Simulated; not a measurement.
# Zr2CO2 MXene, 4 layers (80 atoms): taking the cell apart

Aim: the interaction energy between the two parts of Zr2CO2 MXene, 4 layers (80 atoms) and its distance dependence.

Program: an electronic-structure code. Level of theory: Kohn-Sham DFT, PBE+D3(BJ), PAW (set soft_2), plane waves. Results are calculated unless marked as measured.

**1. The structure**

The cell holds 80 atoms: 16 C, 32 Zr and 32 O. Cell: a = 6.752 Å, b = 6.752 Å, c = 40.780 Å, α = 90.0°, β = 90.0°, γ = 120.0°. It derives from Zr2CO2 (Zr2CO2 MXene). 4 layers of Zr2CO2 MXene (a = 3.31 Å), 2 x 2 cells, biaxial strain +2 %, every second layer slid by 0.833 of a1 + 2 a2; facing planes 2.84, 2.72, 2.82 Å apart; 14 Å of vacuum. Regions: layer 1, 20 atoms (4 C, 8 Zr and 8 O); layer 2, 20 atoms (4 C, 8 Zr and 8 O); layer 3, 20 atoms (4 C, 8 Zr and 8 O); layer 4, 20 atoms (4 C, 8 Zr and 8 O). Vacuum lies along c.

What the set-up can't give: The cell is under 6 Å thick along two periodic directions, so every atom has periodic images of itself close by, which move with it and show among its neighbours and in g(r).

**2. Single point at the start**

The forces at the start show how far the geometry lies from a minimum of this functional.

Contents of input.yaml:

```yaml
crystal:
  lattice:
    - [6.7524, 0.0, 0.0]
    - [-3.3762, 5.84775, 0.0]
    - [0.0, 0.0, 40.78]
  atoms:
    - { symbol: C, position: [0.00404, 0.00017, 0.22835] }
    - { symbol: Zr, position: [0.16704, 0.33497, 0.26193] }
    - { symbol: Zr, position: [0.33202, 0.1635, 0.19448] }
    - { symbol: O, position: [0.33551, 0.16654, 0.28419] }
    - { symbol: O, position: [0.16881, 0.33586, 0.17151] }
    - { symbol: C, position: [0.00351, 0.50165, 0.2282] }
    - { symbol: Zr, position: [0.16715, 0.83519, 0.26144] }
    - { symbol: Zr, position: [0.33121, 0.66489, 0.19415] }
    - { symbol: O, position: [0.33593, 0.66698, 0.28433] }
    - { symbol: O, position: [0.16337, 0.83428, 0.17136] }
    - { symbol: C, position: [0.49751, 0.99558, 0.2283] }
    - { symbol: Zr, position: [0.6677, 0.33459, 0.26154] }
    - { symbol: Zr, position: [0.83174, 0.16714, 0.19407] }
    - { symbol: O, position: [0.83438, 0.1682, 0.28441] }
    - { symbol: O, position: [0.66602, 0.33446, 0.17153] }
    - { symbol: C, position: [0.49717, 0.49893, 0.22794] }
    - { symbol: Zr, position: [0.66697, 0.83423, 0.26152] }
    - { symbol: Zr, position: [0.83586, 0.66864, 0.19466] }
    - { symbol: O, position: [0.83563, 0.66683, 0.28463] }
    - { symbol: O, position: [0.66606, 0.83417, 0.17211] }
    - { symbol: C, position: [0.41599, 0.83439, 0.41044] }
    - { symbol: Zr, position: [0.58322, 0.16542, 0.44427] }
    - { symbol: Zr, position: [0.75499, 0.00208, 0.37657] }
    - { symbol: O, position: [0.74777, 0.99861, 0.46665] }
    - { symbol: O, position: [0.58488, 0.16765, 0.35418] }
    - { symbol: C, position: [0.41912, 0.33649, 0.41034] }
    - { symbol: Zr, position: [0.58487, 0.66828, 0.44432] }
    - { symbol: Zr, position: [0.74906, 0.50003, 0.37668] }
    - { symbol: O, position: [0.75046, 0.5016, 0.4668] }
    - { symbol: O, position: [0.5821, 0.66482, 0.35355] }
    - { symbol: C, position: [0.91777, 0.83457, 0.41046] }
    - { symbol: Zr, position: [0.08189, 0.1645, 0.44395] }
    - { symbol: Zr, position: [0.25231, 0.99905, 0.37638] }
    - { symbol: O, position: [0.2514, 0.00298, 0.46664] }
    - { symbol: O, position: [0.0819, 0.16599, 0.35389] }
    - { symbol: C, position: [0.91632, 0.33347, 0.4104] }
    - { symbol: Zr, position: [0.08351, 0.66744, 0.44408] }
    - { symbol: Zr, position: [0.24968, 0.50104, 0.37694] }
    - { symbol: O, position: [0.25213, 0.50164, 0.46707] }
    - { symbol: O, position: [0.08154, 0.66179, 0.35393] }
    - { symbol: C, position: [0.99981, 0.00213, 0.59003] }
    - { symbol: Zr, position: [0.16633, 0.33536, 0.62304] }
    - { symbol: Zr, position: [0.33231, 0.16612, 0.55683] }
    - { symbol: O, position: [0.3352, 0.16705, 0.64627] }
    - { symbol: O, position: [0.16737, 0.33307, 0.53344] }
    - { symbol: C, position: [0.99978, 0.5004, 0.58992] }
    - { symbol: Zr, position: [0.16479, 0.8338, 0.62335] }
    - { symbol: Zr, position: [0.33586, 0.66663, 0.55621] }
    - { symbol: O, position: [0.33681, 0.66889, 0.64645] }
    - { symbol: O, position: [0.16558, 0.83403, 0.53344] }
    - { symbol: C, position: [0.50258, 0.00105, 0.58997] }
    - { symbol: Zr, position: [0.66503, 0.33369, 0.62305] }
    - { symbol: Zr, position: [0.83208, 0.16468, 0.5566] }
    - { symbol: O, position: [0.83558, 0.16935, 0.64616] }
    - { symbol: O, position: [0.66712, 0.33436, 0.53345] }
    - { symbol: C, position: [0.50152, 0.50295, 0.5899] }
    - { symbol: Zr, position: [0.66344, 0.82998, 0.62355] }
    - { symbol: Zr, position: [0.83071, 0.66557, 0.5564] }
    - { symbol: O, position: [0.83484, 0.66636, 0.64631] }
    - { symbol: O, position: [0.66822, 0.83158, 0.53343] }
    - { symbol: C, position: [0.41745, 0.83622, 0.77226] }
    - { symbol: Zr, position: [0.58213, 0.16539, 0.80531] }
    - { symbol: Zr, position: [0.75275, 0.00396, 0.73857] }
    - { symbol: O, position: [0.75024, 0.99855, 0.82844] }
    - { symbol: O, position: [0.58166, 0.16736, 0.71563] }
    - { symbol: C, position: [0.41723, 0.33144, 0.77171] }
    - { symbol: Zr, position: [0.58325, 0.6654, 0.80581] }
    - { symbol: Zr, position: [0.75025, 0.50085, 0.73901] }
    - { symbol: O, position: [0.75347, 0.5016, 0.82777] }
    - { symbol: O, position: [0.58245, 0.6634, 0.71549] }
    - { symbol: C, position: [0.91784, 0.83524, 0.77208] }
    - { symbol: Zr, position: [0.08275, 0.16953, 0.80525] }
    - { symbol: Zr, position: [0.24857, 0.9995, 0.73818] }
    - { symbol: O, position: [0.24886, 0.99935, 0.82803] }
    - { symbol: O, position: [0.0821, 0.1649, 0.71491] }
    - { symbol: C, position: [0.91912, 0.333, 0.77168] }
    - { symbol: Zr, position: [0.08448, 0.66768, 0.80599] }
    - { symbol: Zr, position: [0.253, 0.50259, 0.73823] }
    - { symbol: O, position: [0.25314, 0.50277, 0.82837] }
    - { symbol: O, position: [0.08331, 0.66641, 0.71548] }
kpoints:
  mp_grid: { grid: [3, 3, 1] }
hamiltonian:
  xc: pbe
  dispersion: d3bj
scf:
  occupations: { method: fixed }
output:
  forces: true
```

On the command line:

```
dft run input.yaml --threads 4 --pin off --max-ram 15872MiB --backend cpu --events-out ev --progress --plain --runs-dir out
```

Numbers of over 12 decimals in the logs are rounded to 6 here.

Output:

```text
[...]
Pseudopotentials: kind: paw
Pseudopotential: C, paw, valence charge 4, recommended cutoff 420 eV (normal), C.paw
Pseudopotential: Zr, paw, valence charge 12, recommended cutoff 420 eV (normal), Zr.paw
Pseudopotential: O, paw, valence charge 6, recommended cutoff 420 eV (normal), O.paw
[... 5 lines on functional and potentials left out ...]
Crystal: 80 atoms, lattice volume = 1610.253 Å³
Basis set: ecut = 420 eV, 31517 PW (Γ), exchange–correlation on 96×96×576 points (8 copies of the dense FFT grid, shifted against one another)
Bands: 400, of which v1, the nominal top of the filled ones, is band 320 counted from 1 (319 counted from 0)
Symmetry: 1 space group operations
Space group: P1 (ITA 1), of the structure as read, at distance tolerance 1.2e-4 Å
k-points: 5 of 9 (time reversal used)
[... 7 lines on functional and potentials left out ...]
Initial density: superposition of atomic densities (neutral atoms: chi_scale 0, normalization atom), corrected by the library's trained network
Initial wavefunctions: pseudopotential atomic-orbital guess
[...]
SCF iter   1: F=—  HF=-156171.434837 eV  |F-HF|=—  |Δ(HF+E_count)|=         —  Δρ=4.89e-3  dr2=5.39e-1  ethr=1.77e-3  ⟨swp⟩=4.4  Hψ=6398  notcnv=0  defer=364
preconditioner: auto → Resta (q_TF=auto, 2.339 Å⁻¹)  ε∞=4.9  [insulator: Δε(μ)=1.041 eV  Ē_g=9.212 eV  n_scr=384 (ndim 8)  ℏωp=18.1 eV  f_vac=0.318  ε∞_Penn≈4.9  vacuum switching on, ρ_ref=6.2e-3 e/Å³]
[...]
SCF iter  11: F=—  HF=-156171.356799 eV  |F-HF|=—  |Δ(HF+E_count)|=   3.44e-8  Δρ=2.10e-6  dr2=1.25e-7  ethr=1.56e-11  ⟨swp⟩=5.0  Hψ=6428  notcnv=0
SCF iter  12: F=-156171.356799 eV  HF=-156171.356799 eV  |F-HF|=6.40e-10  |Δ(HF+E_count)|=   1.40e-8  Δρ=6.51e-7  dr2=1.17e-8  ethr=1.56e-11  ⟨swp⟩=3.6  Hψ=4590  notcnv=0
SCF 1 converged in 12 iterations: F = -156171.356799 eV  dr2 = 1.17e-8
[...]
SCF converged after 12 iterations
Free energy (F): -156171.356799 eV
Harris-Foulkes:  -156171.356799 eV  (|F-HF|=6.40e-10)
Internal energy: -156171.356799 eV  (E = F + TS)
E sigma→0 (E₀):  -156171.356799 eV
Fermi energy:    6.014398 eV
--- Per-component energies (eV) ---
[...]
Σ components = -156171.356799   (vs F -156171.356799, Δ=0.00e0)
--- Forces (eV/Å), atoms counted from 1 ---
  atom   1  C     -0.24825830    -0.04210643    -0.21035340
  atom   2  Zr     0.15518946     0.00308826     0.72171294
  atom   3  Zr    -0.10589189     0.37243443    -0.62465361
  atom   4  O     -0.04725410     0.05926019    -0.45270539
[...]
atom  80  O      0.05828385     0.03488771     0.71085657
  max |Σ_I F_I| component: 1.14e-5 eV/Å
```

It took 3.2 min on 4 threads of Arm Neoverse V1, shared host; peak memory 9.7 GiB; 13 min of CPU time.

The r.m.s. force at the start is 0.41 eV/Å.

**3. Relaxation**

With the cell held, the atoms are moved downhill towards a nearby minimum.

Contents of input.yaml:

```yaml
crystal:
  lattice:
    - [6.7524, 0.0, 0.0]
    - [-3.3762, 5.84775, 0.0]
    - [0.0, 0.0, 40.78]
  atoms:
    [... the 80 atom lines of step 2 ...]
kpoints:
  mp_grid: { grid: [3, 3, 1] }
hamiltonian:
  xc: pbe
  dispersion: d3bj
scf:
  occupations: { method: fixed }
output:
  forces: true
relax:
  f_tol: 0.05
  max_steps: 120
```

Output:

```text
[...]
Crystal: 80 atoms, lattice volume = 1610.253 Å³
Basis set: ecut = 420 eV, 31517 PW (Γ), exchange–correlation on 96×96×576 points (8 copies of the dense FFT grid, shifted against one another)
Bands: 400, of which v1, the nominal top of the filled ones, is band 320 counted from 1 (319 counted from 0)
Symmetry: 1 space group operations
[...]
k-points: 5 of 9 (time reversal used)
[...]
SCF iter   1: F=—  HF=-156171.434840 eV  |F-HF|=—  |Δ(HF+E_count)|=         —  Δρ=4.89e-3  dr2=5.39e-1  ethr=1.77e-3  ⟨swp⟩=4.4  Hψ=6398  notcnv=0  defer=364
[...]
SCF iter   6: F=—  HF=-156171.356817 eV  |F-HF|=—  |Δ(HF+E_count)|=   8.03e-5  Δρ=8.74e-5  dr2=2.08e-4  ethr=6.75e-8  ⟨swp⟩=3.0  Hψ=2928  notcnv=0  defer=390
SCF iter   7: F=-156171.356779 eV  HF=-156171.356802 eV  |F-HF|=2.26e-5  |Δ(HF+E_count)|=   1.51e-5  Δρ=3.92e-5  dr2=3.43e-5  ethr=9.77e-9  ⟨swp⟩=2.6  Hψ=6264  notcnv=0
SCF 1 converged in 7 iterations: F = -156171.356779 eV  dr2 = 3.43e-5
[...]
relax step   1: F+E_penalty+E_count = -156171.35677922 eV  Δ(F+E_penalty+E_count) = +0.000e0 eV  max|allowed force component| = 1.264e0 eV/Å  Δτ_max = 0.0000 Å  (7 SCF iters, dr2 threshold 6.25e-5 eV, accepted)
[...]
relax step   2: F+E_penalty+E_count = -156171.71610605 eV  Δ(F+E_penalty+E_count) = -3.593e-1 eV  max|allowed force component| = 1.326e0 eV/Å  Δτ_max = 0.1934 Å  (8 SCF iters, dr2 threshold 9.99e-5 eV, accepted)
[...]
relax step   3: F+E_penalty+E_count = -156172.65392245 eV  Δ(F+E_penalty+E_count) = -9.378e-1 eV  max|allowed force component| = 1.636e-1 eV/Å  Δτ_max = 0.1926 Å  (8 SCF iters, dr2 threshold 1.00e-4 eV, accepted)
relax step   4: F+E_penalty+E_count = -156173.17035077 eV  Δ(F+E_penalty+E_count) = -5.164e-1 eV  max|allowed force component| = 2.110e-1 eV/Å  Δτ_max = 0.1935 Å  (12 SCF iters, accepted)
relax step   5: F+E_penalty+E_count = -156173.65469113 eV  Δ(F+E_penalty+E_count) = -4.843e-1 eV  max|allowed force component| = 1.344e-1 eV/Å  Δτ_max = 0.1962 Å  (10 SCF iters, dr2 threshold 2.78e-6 eV, accepted)
relax step   6: F+E_penalty+E_count = -156174.16741783 eV  Δ(F+E_penalty+E_count) = -5.127e-1 eV  max|allowed force component| = 1.561e-1 eV/Å  Δτ_max = 0.1950 Å  (10 SCF iters, dr2 threshold 7.32e-6 eV, accepted)
relax step   7: F+E_penalty+E_count = -156174.75381463 eV  Δ(F+E_penalty+E_count) = -5.864e-1 eV  max|allowed force component| = 1.999e-1 eV/Å  Δτ_max = 0.1958 Å  (9 SCF iters, dr2 threshold 9.88e-6 eV, accepted)
relax step   8: F+E_penalty+E_count = -156175.35024365 eV  Δ(F+E_penalty+E_count) = -5.964e-1 eV  max|allowed force component| = 1.962e-1 eV/Å  Δτ_max = 0.1946 Å  (9 SCF iters, dr2 threshold 4.00e-5 eV, accepted)
relax step   9: F+E_penalty+E_count = -156175.64795395 eV  Δ(F+E_penalty+E_count) = -2.977e-1 eV  max|allowed force component| = 2.565e-1 eV/Å  Δτ_max = 0.1956 Å  (9 SCF iters, dr2 threshold 3.71e-5 eV, accepted)
relax step  10: F+E_penalty+E_count = -156176.00493225 eV  Δ(F+E_penalty+E_count) = -3.570e-1 eV  max|allowed force component| = 8.893e-2 eV/Å  Δτ_max = 0.2000 Å  (9 SCF iters, dr2 threshold 6.34e-5 eV, accepted)
relax step  11: F+E_penalty+E_count = -156176.35752255 eV  Δ(F+E_penalty+E_count) = -3.526e-1 eV  max|allowed force component| = 1.187e-1 eV/Å  Δτ_max = 0.1911 Å  (13 SCF iters, accepted)
relax step  12: F+E_penalty+E_count = -156176.81560381 eV  Δ(F+E_penalty+E_count) = -4.581e-1 eV  max|allowed force component| = 1.710e-1 eV/Å  Δτ_max = 0.1957 Å  (13 SCF iters, accepted)
relax step  13: F+E_penalty+E_count = -156177.21062595 eV  Δ(F+E_penalty+E_count) = -3.950e-1 eV  max|allowed force component| = 5.787e-1 eV/Å  Δτ_max = 0.1926 Å  (9 SCF iters, dr2 threshold 2.92e-5 eV, accepted)
relax step  14: F+E_penalty+E_count = -156177.33351700 eV  Δ(F+E_penalty+E_count) = -1.229e-1 eV  max|allowed force component| = 8.601e-1 eV/Å  Δτ_max = 0.1986 Å  (8 SCF iters, dr2 threshold 1.00e-4 eV, accepted)
relax step  15: F+E_penalty+E_count = -156177.64550971 eV  Δ(F+E_penalty+E_count) = -3.120e-1 eV  max|allowed force component| = 4.238e-2 eV/Å  Δτ_max = 0.0911 Å  (7 SCF iters, dr2 threshold 1.00e-4 eV, accepted)
[...]
relax step  16: F+E_penalty+E_count = -156177.64552195 eV  Δ(F+E_penalty+E_count) = -1.224e-5 eV  max|allowed force component| = 4.208e-2 eV/Å  Δτ_max = 0.0000 Å  (5 SCF iters, accepted)
SCF converged after 5 iterations
Free energy (F): -156177.645522 eV
[...]
Internal energy: -156177.645522 eV  (E = F + TS)
E sigma→0 (E₀):  -156177.645522 eV
Fermi energy:    6.139072 eV
[...]
Σ components = -156177.645522   (vs F -156177.645522, Δ=0.00e0)
--- Forces (eV/Å), atoms counted from 1 ---
  atom   1  C      0.00410889    -0.00221369     0.00676632
  atom   2  Zr     0.00148486     0.00020699     0.02242379
  atom   3  Zr    -0.01221856     0.00695023    -0.02341884
  atom   4  O      0.00730945    -0.00162337     0.01405290
[...]
atom  80  O      0.01161058    -0.01310782    -0.00609816
  max |Σ_I F_I| component: 5.22e-6 eV/Å
--- Relaxed structure (16 steps of the walk, 16 accepted, 0 SCFs on fresh bases) ---
  F+E_penalty+E_count = -156177.64552195 eV   max|allowed force component| = 4.208e-2 eV/Å
  atoms:
    - { symbol: C, position: [-0.041259, -0.082975, 0.279569] }
    - { symbol: Zr, position: [0.125478, 0.250470, 0.313458] }
    - { symbol: Zr, position: [0.292200, 0.083711, 0.245718] }
    - { symbol: O, position: [0.292047, 0.083714, 0.333660] }
[...]
- { symbol: O, position: [0.125329, 0.750427, 0.666439] }
```

It took 44 min on 4 threads; peak memory 9.7 GiB; 2.9 h of CPU time.

The relaxation converged after 16 steps, 6.29 eV below its start, with a largest force component of 0.042 eV/Å.

(Part 1 of 3 ends here.)

[Logs are printed without paths, hosts, clocks, repeated set-up lines and the standing remarks that a program may print on its own settings, such as how far it seeks lower states.]

[Hosts, paths, dates, database ids (printed as entryN), source tags and the programs' standing remarks are cut or masked in the printed files.]
